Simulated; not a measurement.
# Ta2CS2 MXene monolayer in a perpendicular field

What dipole does a perpendicular field induce in the Ta2CS2 MXene monolayer? A positive field points along +c.

Program: an electronic-structure code. Level of theory: plane-wave DFT, PBE-D3(BJ), built-in PAW. Results are calculated unless marked as measured.

Report form: the programs' logs are mostly left out.

## Step 1: Starting point

The cell holds 5 atoms: 2 S, 2 Ta and 1 C. Cell: a = 3.226 Å, b = 3.226 Å, c = 43.216 Å, α = 90.0°, β = 90.0°, γ = 120.0°. Vacuum lies along c.

## Step 2: Relaxing the slab

The starting cell is a guess, so the in-plane lattice and the atoms are relaxed first, with the slab cut off from its images along the normal.

File input.yaml:

```yaml
crystal:
  lattice:
    - [3.22608, 0.0, 0.0]
    - [-1.61304, 2.7938672346, 0.0]
    - [0.0, 0.0, 43.2163980777]
  atoms:
    - { symbol: S, position: [0.3333333333, 0.6666666667, 0.4292352168] }
    - { symbol: Ta, position: [0.6666666667, 0.3333333333, 0.470545319] }
    - { symbol: C, position: [0.0, 0.0, 0.5] }
    - { symbol: Ta, position: [0.3333333333, 0.6666666667, 0.529454681] }
    - { symbol: S, position: [0.6666666667, 0.3333333333, 0.5707647832] }
  periodic: [true, true, false]
kpoints:
  mp_grid: { grid: [12, 12, 1] }
hamiltonian:
  xc: pbe
  dispersion: d3bj
scf:
  occupations: { method: fermi_dirac, width: 0.05 }
  convergence: { dr2_threshold: 1.0e-09 }
relax:
  f_tol: 0.004
  max_steps: 90
  cell: {}
output:
  write_potential: true
  write_density: true
  volumetric_format: npy
```

Launch:

```console
$ dft run input.yaml --threads 2 --pin off --max-ram 3072MiB --backend cpu --events-out ev --progress --plain --runs-dir out
```

Wall time 63 s (2 threads of Arm Neoverse V2, shared host); peak memory 0.67 GiB; 2.1 min of CPU time.

Step by step:

| step | energy less that of the first step (eV) | largest force component (eV/Å) | volume (Å³) |
| --- | --- | --- | --- |
| 1 | 0.0000 | 1.9521 | 389.52 |
| 2 | -0.4515 | 0.2724 | 388.71 |
| 3 | -0.4739 | 0.3433 | 399.57 |
| 4 | -0.4798 | 0.0283 | 397.02 |
| 5 | -0.4798 | 0.0039 | 397.22 |
| 6* | -0.4809 | 0.0041 | 397.22 |
| 7 | -0.4809 | 0.0004 | 397.22 |
| 8* | -0.4809 | 0.0004 | 397.22 |

Relaxation steps marked * repeat the geometry before them on a plane-wave basis chosen anew for their cell, so energy and pressure can jump there.

Forces are held to the 12 operations that the run works with; a distortion that breaks them can't arise in this run.

| cell as run | before | after | change |
| --- | --- | --- | --- |
| a (Å) | 3.226 | 3.258 | +1.0 % |
| b (Å) | 3.226 | 3.258 | +1.0 % |

The atoms that moved most (Å, along periodic axes as changes of fractional coordinates times the final cell, across vacuum about the mean position):

| atom | dx | dy | dz | length |
| --- | --- | --- | --- | --- |
| S1 | 0.000 | 0.000 | 0.246 | 0.246 |
| S5 | 0.000 | 0.000 | -0.246 | 0.246 |
| Ta2 | 0.000 | 0.000 | 0.088 | 0.088 |
| Ta4 | 0.000 | 0.000 | -0.088 | 0.088 |

The relaxed structure:

```xyz
5
Lattice="3.2578 0.0000 0.0000 -1.6289 2.8214 0.0000 0.0000 0.0000 43.2164" Properties=species:S:1:pos:R:3
S     0.0000    1.8809   18.7959
Ta    1.6289    0.9405   20.4230
C     0.0000    0.0000   21.6082
Ta    0.0000    1.8809   22.7934
S     1.6289    0.9405   24.4205
```

Numbers from this step:

```
energy at zero smearing : -21925.9969 eV
```

The lattice constant a goes from 3.226 to 3.258 Å.

## Step 3: Single point, field 0

A sawtooth potential applies the field, turning back in the middle of the vacuum. With the dipole correction the typed value is the field outside the slab. The induced dipole is small, so the SCF threshold is tight.

The cell differs from the one that the last finished run ended in (c 43.216 → 23.625 Å).

File input.yaml:

```yaml
crystal:
  lattice:
    - [3.2578305023, 0.0, 0.0]
    - [-1.6289152511, 2.8213639762, 0.0]
    - [0.0, 0.0, 23.624642592]
  atoms:
    - { symbol: S, position: [0.3333333333, 0.6666666667, 0.3809581442] }
    - { symbol: Ta, position: [0.6666666667, 0.3333333333, 0.4498312045] }
    - { symbol: C, position: [0.0, 0.0, 0.5] }
    - { symbol: Ta, position: [0.3333333333, 0.6666666667, 0.5501687955] }
    - { symbol: S, position: [0.6666666667, 0.3333333333, 0.6190418558] }
kpoints:
  mp_grid: { grid: [18, 18, 1] }
  band_path:
    path: [[0, 0, 0], [0.5, 0, 0], [0.33333333, 0.33333333, 0], [0, 0, 0]]
    npoints: 16
hamiltonian:
  xc: pbe
  dispersion: d3bj
scf:
  occupations: { method: fermi_dirac, width: 0.02585 }
  convergence: { dr2_threshold: 1.0e-10 }
efield:
  axis: 3
  dipole_correction: true
  ramp_position: 0.97
  ramp_width: 0.06
  amplitude: 0
output:
  dos: { projected: true, e_range: [-6, 5] }
  write_potential: true
  write_density: true
  volumetric_format: npy
  elf: true
```

It took 23 s on 2 threads; peak memory 0.53 GiB; 45 s of CPU time.

Numbers from this step:

| Property | Result |
| --- | --- |
| energy at zero smearing | -21926.0127 eV |
| work function, upper face | 5.410 eV |
| dipole along the normal | 1.10e-6 e·Å |

Running mean over a fixed 2.5 Å (it still follows the layers) of the planar mean; the ramp of the sawtooth is left out. Electron's electrostatic potential energy less the Fermi level against z:

z (Å), electron's electrostatic potential energy less the Fermi level (eV) and a bar from the least value:
```
      3.0        5.4 ##############################
      3.5        5.4 ##############################
      4.0        5.4 ##############################
      4.5        5.4 ##############################
      5.0        5.4 ##############################
      5.5        5.4 ##############################
      6.0        5.4 ##############################
      6.5        5.3 ##############################
      7.0        4.8 #############################
      7.5        3.1 ##########################
      8.0        0.6 ######################
      8.5       -1.8 ##################
      9.0       -4.6 #############
      9.5       -8.5 #######
     10.0      -10.7 ###
     10.5      -11.2 ##
     11.0      -11.9 #
     11.5      -12.6 
     12.0      -12.7 
     12.5      -12.1 #
     13.0      -11.4 ##
     13.5      -10.8 ###
     14.0       -9.3 ######
     14.5       -5.6 ############
     15.0       -2.4 #################
     15.5       -0.1 #####################
     16.0        2.5 #########################
     16.5        4.5 #############################
     17.0        5.2 ##############################
     17.5        5.4 ##############################
     18.0        5.4 ##############################
     18.5        5.4 ##############################
     19.0        5.4 ##############################
     19.5        5.4 ##############################
     20.0        5.4 ##############################
     20.5        5.4 ##############################
```

The density of states has structure finer than the step of the table below, so its rows give means over 0.2 eV, whole bins alone (the curve runs from -6 to 1.83 eV). Peaks (eV: height): -5.61: 8.35, -4.87: 9.93, -4.68: 11.6, -4.54: 5.84, -4.46: 6.01, -3.35: 5.81, -2.47: 7.30.

The density of states by energy, zero at the Fermi level; means over each step:

| energy (eV) | density of states (states/eV a cell) |
| --- | --- |
| -5.8 | 1.42 |
| -5.6 | 5.21 |
| -5.4 | 2.87 |
| -5.2 | 0.376 |
| -5.0 | 2.65 |
| -4.8 | 8.10 |
| -4.6 | 6.77 |
| -4.4 | 4.39 |
| -4.2 | 2.43 |
| -4.0 | 4.48 |
| -3.8 | 3.08 |
| -3.6 | 3.28 |
| -3.4 | 4.00 |
| -3.2 | 3.41 |
| -3.0 | 3.50 |
| -2.8 | 3.51 |
| -2.6 | 4.68 |
| -2.4 | 5.63 |
| -2.2 | 3.74 |
| -2.0 | 2.15 |
| -1.8 | 1.40 |
| -1.6 | 1.61 |
| -1.4 | 1.93 |
| -1.2 | 1.42 |
| -1.0 | 1.35 |
| -0.8 | 1.36 |
| -0.6 | 1.68 |
| -0.4 | 1.12 |
| -0.2 | 0.635 |
| 0.0 | 1.10 |
| 0.2 | 1.66 |
| 0.4 | 1.44 |
| 0.6 | 1.33 |
| 0.8 | 1.18 |
| 1.0 | 1.36 |
| 1.2 | 1.17 |
| 1.4 | 1.18 |
| 1.6 | 1.64 |

Projected DOS per atom over height of the atomic layer and energy from the Fermi level. Layers: S Ta C Ta S from below.

Values in states/eV, 22 rows by 5 columns, each cell a mean:
```
0.11 0.73 0.18 0.73 0.11
0.11 0.43 0.06 0.43 0.11
0.14 0.45 0.08 0.45 0.14
0.17 0.43 0.08 0.43 0.17
0.26 0.44 0.13 0.44 0.26
0.14 0.22 0.09 0.22 0.14
0.23 0.42 0.12 0.42 0.23
0.25 0.36 0.12 0.36 0.25
0.34 0.30 0.16 0.30 0.34
0.51 0.24 0.20 0.24 0.51
0.60 0.31 0.13 0.31 0.60
1.42 0.64 0.27 0.64 1.42
1.54 0.59 0.31 0.59 1.54
1.12 0.47 0.23 0.47 1.12
1.12 0.56 0.27 0.56 1.12
0.88 0.49 0.26 0.49 0.88
0.82 0.72 0.48 0.72 0.82
0.68 0.82 1.13 0.82 0.68
1.29 1.54 2.36 1.54 1.29
0.27 0.23 0.21 0.23 0.27
0.72 0.69 0.92 0.69 0.72
0.25 0.33 0.48 0.33 0.25
```
Columns: height of the atomic layer (Å) from 9 to 14.6 (not evenly spaced); rows upwards: energy from the Fermi level (eV) from -5.96 to 1.78.

The electronic bands at the labelled points (eV, zero at the Fermi level):

| point | band 18 | band 19 | band 20 | band 21 | band 22 | band 23 | band 24 | band 25 |
| --- | --- | --- | --- | --- | --- | --- | --- | --- |
| Γ | -2.13 | -0.66 | -0.66 | -0.19 | -0.19 | -0.08 | 1.89 | 1.89 |
| halfway | -2.38 | -2.10 | -1.64 | -1.62 | 0.99 | 1.33 | 1.89 | 2.77 |
| M | -2.52 | -2.47 | -2.20 | -1.53 | 1.66 | 2.56 | 3.09 | 3.30 |
| halfway | -3.33 | -3.13 | -2.74 | -0.71 | 1.95 | 2.21 | 2.45 | 3.53 |
| K | -3.75 | -3.45 | -3.45 | 0.95 | 0.95 | 0.98 | 3.11 | 3.11 |
| halfway | -2.94 | -2.37 | -2.31 | -0.39 | -0.13 | 2.16 | 2.43 | 2.92 |
| Γ | -2.13 | -0.66 | -0.66 | -0.19 | -0.19 | -0.08 | 1.89 | 1.89 |

ELF in the ca plane at fractional y = 0.333, with atoms of Ta and S within 0.2 Å of it. It is the smooth field of the valence electrons, not physical close to the nuclei.

Values, 5 rows by 16 columns, each cell a mean:
```
0.00 0.00 0.00 0.00 0.07 0.32 0.34 0.55 0.33 0.26 0.46 0.76 0.83 0.36 0.02 0.00
0.00 0.00 0.00 0.00 0.01 0.08 0.28 0.42 0.41 0.24 0.57 0.29 0.89 0.54 0.05 0.00
0.00 0.00 0.00 0.00 0.07 0.32 0.34 0.57 0.33 0.25 0.46 0.75 0.83 0.37 0.02 0.00
0.00 0.00 0.00 0.02 0.32 0.71 0.63 0.23 0.52 0.29 0.23 0.45 0.28 0.05 0.00 0.00
0.00 0.00 0.00 0.02 0.33 0.73 0.64 0.24 0.54 0.29 0.21 0.42 0.25 0.04 0.00 0.00
```
Columns run along c (16.0 Å, from fractional 0.14 to 0.81 of the cell), rows up along a (3.3 Å). Atoms in or near the plane, at fractional coordinates: Ta at (0.45, 0.67), S at (0.62, 0.67).

Electrostatic potential energy in the ca plane at fractional y = 0.333, with atoms of Ta and S within 0.2 Å of it. With pseudopotentials it is smooth inside the atoms' cores, unlike the true potential.

Values in eV, 5 rows by 16 columns, each cell a mean:
```
  7   7   7   7   7   7   5   1 -23 -23  -1  -2 -14 -15   5   7
  7   7   7   7   7   7   6   0 -33 -34  -2   1 -26 -27   5   7
  7   7   7   7   7   7   5   1 -24 -24  -1  -2 -15 -16   5   7
  7   7   7   7   7   7   4  -2  -2  -3  -4 -12  -1   4   6   7
  7   7   7   7   7   7   3  -2  -2  -2  -4 -12   0   4   6   7
```
Columns run along c (16.0 Å, from fractional 0.08 to 0.75 of the cell; values clipped at the 3rd and 97th percentile), rows up along a (3.3 Å). Atoms in or near the plane, at fractional coordinates: Ta at (0.45, 0.67), S at (0.62, 0.67).

Valence density in the ca plane at fractional y = 0.333, with atoms of Ta and S within 0.2 Å of it. It is the smooth field of the valence electrons, not physical close to the nuclei.

Ten steps, logarithmic in the rise over the least value, from '0' (0.0 e/Å³) to '9' (4.1 e/Å³), each cell a mean:
```
00000000000001234456886544444566654210000000
00000000000001123469998643334676675310000000
00000000000000123479999643334675576310000000
00000000000001123469998643334676665310000000
00000000000001234456776544444566653200000000
00000000000012345544444555555444432100000000
00000000000012455544444555665433321000000000
00000000000012345544445555555444432100000000
```
Columns run along c (16.0 Å, from fractional 0.14 to 0.81 of the cell), rows up along a (3.3 Å). Atoms in or near the plane, at fractional coordinates: Ta at (0.45, 0.67), S at (0.62, 0.67).

The work function of the upper face is 5.41 eV.

## Step 4: Atoms held, field 0.1 V/Å

Edit input.yaml of step 3 so:

```diff
@@ -27,5 +27,4 @@
   ramp_width: 0.06
-  amplitude: 0
+  amplitude: 0.1
 output:
-  dos: { projected: true, e_range: [-6, 5] }
   write_potential: true
@@ -33,2 +32 @@
   volumetric_format: npy
-  elf: true
```

It took 25 s on 2 threads; peak memory 0.53 GiB.

The dipole is 0.0380 e·Å.

## Step 5: Atoms held, field -0.1 V/Å

Edit input.yaml of step 4 so:

```diff
@@ -27,3 +27,3 @@
   ramp_width: 0.06
-  amplitude: 0.1
+  amplitude: -0.1
 output:
```

Elapsed: 24 s, on 2 threads; peak memory 0.53 GiB; 48 s of CPU time.

The dipole is -0.0380 e·Å.

## Step 6: Response, atoms held

This step: plane-wave DFT, PBE-D3(BJ), built-in PAW; response to a field along the normal, atoms held.

The dipoles give the slope, and the difference of two potentials shows where the field is screened.

This step gave:

* equivalent conductor thickness p/(ε₀AE): 7.481 Å
* distance between the outer atoms: 5.625 Å

Dipole of the cell against applied field:

| applied field (V/Å) | dipole of the cell (e·Å) |
| --- | --- |
| -0.1000 | -0.0380 |
| 0.0000 | 1.1e-6 |
| 0.1000 | 0.0380 |

Local field over the applied field, running mean. From the potentials at -0.1 and 0.1 V/Å; running mean over 2.5 Å. Table of local field over applied field by z:

z (Å), local field over applied field and a bar:
```
      4.5      0.999 ##############################
      5.0      0.997 ##############################
      5.5      0.992 ##############################
      6.0      0.975 #############################
      6.5      0.931 ############################
      7.0      0.832 #########################
      7.5      0.679 ####################
      8.0      0.502 ###############
      8.5      0.323 #########
      9.0      0.174 ####
      9.5      0.085 ##
     10.0      0.047 
     10.5      0.034 
     11.0      0.035 
     11.5      0.035 
     12.0      0.034 
     12.5      0.036 
     13.0      0.033 
     13.5      0.043 
     14.0      0.072 #
     14.5      0.146 ###
     15.0      0.281 ########
     15.5      0.457 #############
     16.0      0.636 ###################
     16.5      0.798 ########################
     17.0      0.912 ###########################
     17.5      0.967 #############################
     18.0      0.989 ##############################
     18.5      0.997 ##############################
     19.0      0.999 ##############################
```

Electrons, planar mean, per unit field. The induced electron density by z:

| z (Å) | induced electron density (e/Å³ per V/Å) |
| --- | --- |
| 4.5 | 3.0e-6 |
| 5.0 | 1.0e-5 |
| 5.5 | 3.4e-5 |
| 6.0 | 1.1e-4 |
| 6.5 | 3.3e-4 |
| 7.0 | 9.2e-4 |
| 7.5 | 0.00224 |
| 8.0 | 0.00367 |
| 8.5 | 0.00232 |
| 9.0 | 9.4e-4 |
| 9.5 | 4.5e-4 |
| 10.0 | -6.9e-4 |
| 10.5 | 2.2e-4 |
| 11.0 | 1.7e-4 |
| 11.5 | 1.1e-4 |
| 12.0 | -6.1e-5 |
| 12.5 | -9.5e-5 |
| 13.0 | -4.9e-4 |
| 13.5 | 6.7e-4 |
| 14.0 | -7.7e-5 |
| 14.5 | -1.0e-3 |
| 15.0 | -0.00169 |
| 15.5 | -0.00371 |
| 16.0 | -0.00267 |
| 16.5 | -0.00117 |
| 17.0 | -4.3e-4 |
| 17.5 | -1.5e-4 |
| 18.0 | -4.6e-5 |
| 18.5 | -1.4e-5 |
| 19.0 | -4.1e-6 |

By hand: between -0.1 and 0.1 V/Å the dipole changes by 0.07600 e·Å, a slope of 0.3800 e·Å²/V. A perfect conductor of thickness t has p = ε₀AEt, so t = 180.95 × 0.3800 / 9.192 = 7.48 Å (e/ε₀ = 180.95 V·Å, A in Å²).

The induced dipole is that of a conductor 7.48 Å thick.

## Step 7: Results

| Quantity | Value |
| --- | --- |
| gap without field | none |
| work function, upper face | 5.41 eV |
| equivalent conductor thickness, atoms held | 7.48 Å |

**Reading.** The induced dipole equals that of a perfect conductor 7.48 Å thick, while the outer atoms lie 5.62 Å apart. There is no gap over 0.03 eV, with or without the field. The main runs have no spin polarisation; a magnetic state could lie lower and would change these results. Spin-orbit coupling is left out, which matters for the bands of elements this heavy. The MXene's terminations sit over the metal atoms of its far layer; the site over carbon or nitrogen, which some compounds prefer, was not run.

[Logs are printed without paths, hosts, clocks, repeated set-up lines and the standing remarks that a program may print on its own settings, such as how far it seeks lower states.]

[Hosts, paths, dates, database ids (printed as entryN), source tags and the programs' standing remarks are cut or masked in the printed files.]

[Maps of the electrostatic potential energy from the program leave out the sawtooth potential of an applied field or a dipole correction, so their vacuum need not be flat; planar profiles and work functions include it.]

[The density of states shown here was stored with 400 of the rows of the run's finer table, so its peaks can read low, often by over a quarter, or be missed, and its means over a window can be off by a tenth or more.]
